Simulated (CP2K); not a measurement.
# Core excitations of styrene, part 3 of 3

Where do the core excitations of styrene lie (C K edge), and which settings decide that?

CP2K 2026.2; core excitations of styrene by linear-response TDDFT with core-valence separation.

So far. Step 2 (Geometry): The optimisation converged. Bond lengths (Å): C1–C2 1.344, C2–C3 1.469, C3–C4 1.410, C3–C8 1.409, C4–C5 1.393, C5–C6 1.401, C6–C7 1.398, C7–C8 1.396, C–H 1.089 to 1.095. Step 4 (GW2X correction, C K edge): Against PBEh(45%) in aug-cc-pVDZ, the leading lines move by +5.93 eV (C1, to 286.52), +5.92 eV (C2, to 286.94), +5.49 eV (C3, to 286.95), +5.73 eV (C4, to 286.83), +5.86 eV (C5, to 287.28) and +5.68 eV (C6, to 286.92).

### Step 6. GW2X on another functional, C K edge

Level of this step: core excitations by linear-response TDDFT with core-valence separation, all-electron GAPW, PBEh(60%), GW2X correction of the core level (CP2K).

Changed: functional from PBEh(45%) to PBEh(60%) and GW2X switched on. The orbitals of the earlier run with this functional and basis are copied in, so most of the SCF is skipped.

The input, run.inp:

```
&GLOBAL
  PROJECT mol
  RUN_TYPE ENERGY
  PRINT_LEVEL LOW
  PREFERRED_DIAG_LIBRARY SCALAPACK
&END GLOBAL
&FORCE_EVAL
  &DFT
    BASIS_SET_FILE_NAME EMSL_BASIS_SETS
    POTENTIAL_FILE_NAME POTENTIAL
    AUTO_BASIS RI_XAS MEDIUM
    CHARGE 0
    &MGRID
      CUTOFF 300
      REL_CUTOFF 50
      NGRIDS 5
    &END MGRID
    &QS
      METHOD GAPW
    &END QS
    &POISSON
      PERIODIC NONE
      PSOLVER WAVELET
    &END POISSON
    &SCF
      SCF_GUESS RESTART
      EPS_SCF 1.0E-07
      MAX_SCF 60
    &END SCF
    &XC
      &XC_FUNCTIONAL
        &HYB_GGA_XC_PBEH
          _BETA 0.60
        &END HYB_GGA_XC_PBEH
      &END XC_FUNCTIONAL
      &HF
        FRACTION 0.6
        &MEMORY
          MAX_MEMORY 6000
        &END MEMORY
      &END HF
    &END XC
    &XAS_TDP
      &DONOR_STATES
        DEFINE_EXCITED BY_INDEX
        ATOM_LIST 1 2 3 4 5 6
        STATE_TYPES 1s 1s 1s 1s 1s 1s
        N_SEARCH 8
        LOCALIZE
      &END DONOR_STATES
      TAMM_DANCOFF T
      N_EXCITED 30
      GRID C 150 200
      &KERNEL
        RI_REGION 3
        &XC_FUNCTIONAL
          &HYB_GGA_XC_PBEH
            _BETA 0.60
          &END HYB_GGA_XC_PBEH
        &END XC_FUNCTIONAL
        &EXACT_EXCHANGE
          FRACTION 0.6
        &END EXACT_EXCHANGE
      &END KERNEL
      &GW2X
      &END GW2X
    &END XAS_TDP
    &LOCALIZE
    &END LOCALIZE
  &END DFT
  &SUBSYS
    &CELL
      ABC 16 16 16
      PERIODIC NONE
    &END CELL
    &TOPOLOGY
      &CENTER_COORDINATES
      &END CENTER_COORDINATES
    &END TOPOLOGY
    &COORD
      C    -2.772598   -0.748601   -0.288854
      C    -1.897919    0.262940   -0.157523
      C    -0.436663    0.174228   -0.030215
      C     0.267338   -1.047033   -0.029075
      C     1.655001   -1.072269    0.093945
      C     2.380010    0.119686    0.221322
      C     1.698079    1.339557    0.222165
      C     0.307535    1.363528    0.097334
      H    -3.840615   -0.553401   -0.375221
      H    -2.464535   -1.794356   -0.314136
      H    -2.293222    1.283646   -0.141644
      H    -0.277042   -1.986493   -0.126131
      H     2.177715   -2.029303    0.092915
      H     3.465606    0.093853    0.317821
      H     2.250603    2.274482    0.319191
      H    -0.219294    2.319534    0.098107
    &END COORD
    &KIND C
      BASIS_SET aug-cc-pVDZ
      POTENTIAL ALL
    &END KIND
    &KIND H
      BASIS_SET aug-cc-pVDZ
      POTENTIAL ALL
    &END KIND
  &END SUBSYS
&END FORCE_EVAL
```

Run with:

```bash
> OMP_NUM_THREADS=2 cp2k.psmp -i run.inp -o run.out
```

Numbers of over 12 decimals in the logs are rounded to 6 here.

What it wrote:

```text
 [... SCF ...]
 Total energy:                                              -309.367521
 [...]
  # Start of calculations for donor state of type 1s for atom   4 of kind C
    The following localized MO(s) have been associated with the donor state(s)
    based on the overlap with the components of a minimal STO basis:
                                             Spin   MO index     overlap(sum)
                                                1          7          0.97455
[...]
4                        0.000003
      Final GW2X shift for this donor MO (eV):   0.482757
    Calculations done:
    First singlet XAS excitation energy (eV):                285.550135
    Ionization potentials for XPS (GW2X):                    292.281876
  !===========================================================================!
  !     End of TDDFPT driven X-rays absorption spectroscopy calculations      !
  !===========================================================================!
 ENERGY| Total FORCE_EVAL ( QS ) energy [hartree]           -307.608104
```

Wall time 83 s (2 threads of Arm Neoverse V1, shared host); peak memory 4.6 GiB.

The closing ENERGY line (-307.608 Ha) differs from the SCF total energy (-309.368 Ha); it is printed after the GW2X step and isn't used here.

Against PBEh(45%) in aug-cc-pVDZ, the leading lines move by +4.57 eV (C1, to 285.16), +4.53 eV (C2, to 285.55), +4.16 eV (C3, to 285.62), +4.37 eV (C4, to 285.47), +4.43 eV (C5, to 285.85) and +4.32 eV (C6, to 285.56). The next line of C1 over the strength cut lies 4.24 eV higher, against 3.50.

```
atom  GW2X shift (eV)  core ionisation energy (eV)  leading line (eV)  term value (eV)
  C1             0.52                       292.00             285.16             6.84
  C2             0.48                       292.28             285.55             6.73
  C3             0.01                       291.97             285.62             6.35
  C4             0.26                       291.94             285.47             6.47
  C5             0.39                       292.09             285.85             6.24
  C6             0.24                       291.93             285.56             6.37
```

### Step 7. Another basis, C K edge

Changed: basis from aug-cc-pVDZ to pc-1.

The input, run.inp:

```
&GLOBAL
  PROJECT mol
  RUN_TYPE ENERGY
  PRINT_LEVEL LOW
  PREFERRED_DIAG_LIBRARY SCALAPACK
&END GLOBAL
&FORCE_EVAL
  &DFT
    BASIS_SET_FILE_NAME EMSL_BASIS_SETS
    POTENTIAL_FILE_NAME POTENTIAL
    AUTO_BASIS RI_XAS MEDIUM
    CHARGE 0
    &MGRID
      CUTOFF 300
      REL_CUTOFF 50
      NGRIDS 5
    &END MGRID
    &QS
      METHOD GAPW
    &END QS
    &POISSON
      PERIODIC NONE
      PSOLVER WAVELET
    &END POISSON
    &SCF
      SCF_GUESS ATOMIC
      EPS_SCF 1.0E-07
      MAX_SCF 60
    &END SCF
    &XC
      &XC_FUNCTIONAL
        &HYB_GGA_XC_PBEH
          _BETA 0.45
        &END HYB_GGA_XC_PBEH
      &END XC_FUNCTIONAL
      &HF
        FRACTION 0.45
        &MEMORY
          MAX_MEMORY 6000
        &END MEMORY
      &END HF
    &END XC
    &XAS_TDP
      &DONOR_STATES
        DEFINE_EXCITED BY_INDEX
        ATOM_LIST 1 2 3 4 5 6
        STATE_TYPES 1s 1s 1s 1s 1s 1s
        N_SEARCH 8
        LOCALIZE
      &END DONOR_STATES
      TAMM_DANCOFF T
      N_EXCITED 30
      GRID C 150 200
      &KERNEL
        RI_REGION 3
        &XC_FUNCTIONAL
          &HYB_GGA_XC_PBEH
            _BETA 0.45
          &END HYB_GGA_XC_PBEH
        &END XC_FUNCTIONAL
        &EXACT_EXCHANGE
          FRACTION 0.45
        &END EXACT_EXCHANGE
      &END KERNEL
    &END XAS_TDP
    &LOCALIZE
    &END LOCALIZE
  &END DFT
  &SUBSYS
    &CELL
      ABC 16 16 16
      PERIODIC NONE
    &END CELL
    &TOPOLOGY
      &CENTER_COORDINATES
      &END CENTER_COORDINATES
    &END TOPOLOGY
    &COORD
      C    -2.772598   -0.748601   -0.288854
      C    -1.897919    0.262940   -0.157523
      C    -0.436663    0.174228   -0.030215
      C     0.267338   -1.047033   -0.029075
      C     1.655001   -1.072269    0.093945
      C     2.380010    0.119686    0.221322
      C     1.698079    1.339557    0.222165
      C     0.307535    1.363528    0.097334
      H    -3.840615   -0.553401   -0.375221
      H    -2.464535   -1.794356   -0.314136
      H    -2.293222    1.283646   -0.141644
      H    -0.277042   -1.986493   -0.126131
      H     2.177715   -2.029303    0.092915
      H     3.465606    0.093853    0.317821
      H     2.250603    2.274482    0.319191
      H    -0.219294    2.319534    0.098107
    &END COORD
    &KIND C
      BASIS_SET pc-1
      POTENTIAL ALL
    &END KIND
    &KIND H
      BASIS_SET pc-1
      POTENTIAL ALL
    &END KIND
  &END SUBSYS
&END FORCE_EVAL
```

What it wrote:

```text
 [... SCF ...]
 Total energy:                                              -309.236413
 [...]
  # Start of calculations for donor state of type 1s for atom   4 of kind C
    The following localized MO(s) have been associated with the donor state(s)
    based on the overlap with the components of a minimal STO basis:
                                             Spin   MO index     overlap(sum)
                                                1          3          0.99593
[...]
Mulliken population analysis retricted to the associated MO(s) yields:
                                                  Spin  MO index     charge
                                                     1         2      0.997
    Calculations done:
    First singlet XAS excitation energy (eV):                280.734018
  !===========================================================================!
  !     End of TDDFPT driven X-rays absorption spectroscopy calculations      !
  !===========================================================================!
 ENERGY| Total FORCE_EVAL ( QS ) energy [hartree]           -309.236413
```

Elapsed: 98 s, on 2 threads; peak memory 2.4 GiB; 2.7 min of CPU time.

Against PBEh(45%) in aug-cc-pVDZ, the leading lines move by -0.32 eV (C1, to 280.27), -0.29 eV (C2, to 280.73), -0.30 eV (C3, to 281.16), -0.26 eV (C4, to 280.84), -0.28 eV (C5, to 281.14) and -0.33 eV (C6, to 280.91); the strength of C1's goes from 0.0472 to 0.0499. The next line of C1 over the strength cut lies 4.40 eV higher, against 3.50.

```
                    atom  energy (eV)  states  strength, one atom
C1 (bonded to C and 2 H)       280.27       1              0.0499
                               284.67       1              0.0123
                               284.86       1              0.0290
                               285.18       1              0.0029
C2 (bonded to 2 C and H)       280.73       1              0.0469
                               284.21       1              0.0049
                               284.43       1              0.0101
                               284.75       1              0.0255
      C3 (bonded to 3 C)       281.16       1              0.0458
                               284.64       1              0.0150
                               287.57       1              0.0061
                               287.88       1              0.0030
C4 (bonded to 2 C and H)       280.84       1              0.0516
                               284.77       1              0.0209
                               286.43       1              0.0029
                               287.44       1              0.0039
C5 (bonded to 2 C and H)       281.14       1              0.0556
                               284.67       1              0.0206
                               285.80       1              0.0028
                               286.60       1              0.0020
C6 (bonded to 2 C and H)       280.91       1              0.0524
                               284.66       1              0.0199
                               285.54       1              0.0067
                               286.73       1              0.0037
```

### Step 8. Full TDDFT, C K edge

Changed: the Tamm–Dancoff approximation dropped. The orbitals of the earlier run with this functional and basis are copied in, so most of the SCF is skipped.

The input, run.inp:

```
&GLOBAL
  PROJECT mol
  RUN_TYPE ENERGY
  PRINT_LEVEL LOW
  PREFERRED_DIAG_LIBRARY SCALAPACK
&END GLOBAL
&FORCE_EVAL
  &DFT
    BASIS_SET_FILE_NAME EMSL_BASIS_SETS
    POTENTIAL_FILE_NAME POTENTIAL
    AUTO_BASIS RI_XAS MEDIUM
    CHARGE 0
    &MGRID
      CUTOFF 300
      REL_CUTOFF 50
      NGRIDS 5
    &END MGRID
    &QS
      METHOD GAPW
    &END QS
    &POISSON
      PERIODIC NONE
      PSOLVER WAVELET
    &END POISSON
    &SCF
      SCF_GUESS RESTART
      EPS_SCF 1.0E-07
      MAX_SCF 60
    &END SCF
    &XC
      &XC_FUNCTIONAL
        &HYB_GGA_XC_PBEH
          _BETA 0.45
        &END HYB_GGA_XC_PBEH
      &END XC_FUNCTIONAL
      &HF
        FRACTION 0.45
        &MEMORY
          MAX_MEMORY 6000
        &END MEMORY
      &END HF
    &END XC
    &XAS_TDP
      &DONOR_STATES
        DEFINE_EXCITED BY_INDEX
        ATOM_LIST 1 2 3 4 5 6
        STATE_TYPES 1s 1s 1s 1s 1s 1s
        N_SEARCH 8
        LOCALIZE
      &END DONOR_STATES
      TAMM_DANCOFF F
      N_EXCITED 30
      GRID C 150 200
      &KERNEL
        RI_REGION 3
        &XC_FUNCTIONAL
          &HYB_GGA_XC_PBEH
            _BETA 0.45
          &END HYB_GGA_XC_PBEH
        &END XC_FUNCTIONAL
        &EXACT_EXCHANGE
          FRACTION 0.45
        &END EXACT_EXCHANGE
      &END KERNEL
    &END XAS_TDP
    &LOCALIZE
    &END LOCALIZE
  &END DFT
  &SUBSYS
    &CELL
      ABC 16 16 16
      PERIODIC NONE
    &END CELL
    &TOPOLOGY
      &CENTER_COORDINATES
      &END CENTER_COORDINATES
    &END TOPOLOGY
    &COORD
      C    -2.772598   -0.748601   -0.288854
      C    -1.897919    0.262940   -0.157523
      C    -0.436663    0.174228   -0.030215
      C     0.267338   -1.047033   -0.029075
      C     1.655001   -1.072269    0.093945
      C     2.380010    0.119686    0.221322
      C     1.698079    1.339557    0.222165
      C     0.307535    1.363528    0.097334
      H    -3.840615   -0.553401   -0.375221
      H    -2.464535   -1.794356   -0.314136
      H    -2.293222    1.283646   -0.141644
      H    -0.277042   -1.986493   -0.126131
      H     2.177715   -2.029303    0.092915
      H     3.465606    0.093853    0.317821
      H     2.250603    2.274482    0.319191
      H    -0.219294    2.319534    0.098107
    &END COORD
    &KIND C
      BASIS_SET aug-cc-pVDZ
      POTENTIAL ALL
    &END KIND
    &KIND H
      BASIS_SET aug-cc-pVDZ
      POTENTIAL ALL
    &END KIND
  &END SUBSYS
&END FORCE_EVAL
```

What it wrote:

```text
 [... SCF ...]
 Total energy:                                              -309.338517
 [...]
  # Start of calculations for donor state of type 1s for atom   4 of kind C
    The following localized MO(s) have been associated with the donor state(s)
    based on the overlap with the components of a minimal STO basis:
                                             Spin   MO index     overlap(sum)
                                                1          7          0.96979
[...]
Mulliken population analysis retricted to the associated MO(s) yields:
                                                  Spin  MO index     charge
                                                     1         2      0.979
    Calculations done:
    First singlet XAS excitation energy (eV):                281.017199
  !===========================================================================!
  !     End of TDDFPT driven X-rays absorption spectroscopy calculations      !
  !===========================================================================!
 ENERGY| Total FORCE_EVAL ( QS ) energy [hartree]           -309.338517
```

Wall time 76 s (2 threads); peak memory 4.2 GiB.

Against PBEh(45%) in aug-cc-pVDZ, the leading lines stay where they were.

### Step 9. The C K edge level by level

```
           level  exact exchange (%)  C1 (eV)  C2 (eV)  C3 (eV)  C4 (eV)  C5 (eV)  C6 (eV)
       PBEh(45%)                  45   280.59   281.02   281.46   281.10   281.42   281.24
       PBEh(60%)                  60   284.64   285.07   285.61   285.21   285.46   285.32
PBEh(45%) + GW2X                  45   286.52   286.94   286.95   286.83   287.28   286.92
PBEh(60%) + GW2X                  60   285.16   285.55   285.62   285.47   285.85   285.56
```

Leading lines.

### Step 10. Summary of results

```json
{
 "C 1s ionisation energy, PBEh(45%) + GW2X": "C1 291.85, C2 292.17, C3 291.89, C4 291.86, C5 292.01 and C6 291.83 eV",
 "C K edge, leading lines, PBEh(45%) + GW2X": "C1 286.52 eV, C2 286.94 eV, C3 286.95 eV, C4 286.83 eV, C5 287.28 eV and C6 286.92 eV"
}
```

What this shows: With GW2X the ionisation energy of C1 follows the functional less (291.85 and 292.00 eV) than the term value does (5.33 and 6.84 eV). At the C K edge the leading line of C1 moves from 280.6 eV (PBEh(45%)) to 284.6 eV (PBEh(60%)); with GW2X it lies at 286.5 eV (PBEh(45%)) and 285.2 eV (PBEh(60%)). At PBEh(45%) + GW2X the leading lines run from C1 (bonded to C and 2 H) to C5 (bonded to 2 C and H) over 0.76 eV. Lines are vertical, at one geometry, with no vibrational structure. GW2X ionisation energies and lines can be off by 1 to 2 eV either way, and a good line position may hide errors that cancel. Atoms with the same bonds but other surroundings in this conformer are left out. These values hold no scalar relativity, about 0.1 eV for C 1s. Rydberg lines, and the discretised continuum above threshold, depend on the basis and the box.

[Banner, clock and machine lines of the logs are left out without a mark of their own.]

[Logs are printed without paths, hosts, clocks, repeated set-up lines and the standing remarks that a program may print on its own settings, such as how far it seeks lower states.]

[Hosts, paths, dates, database ids (printed as entryN), source tags and the programs' standing remarks are cut or masked in the printed files.]
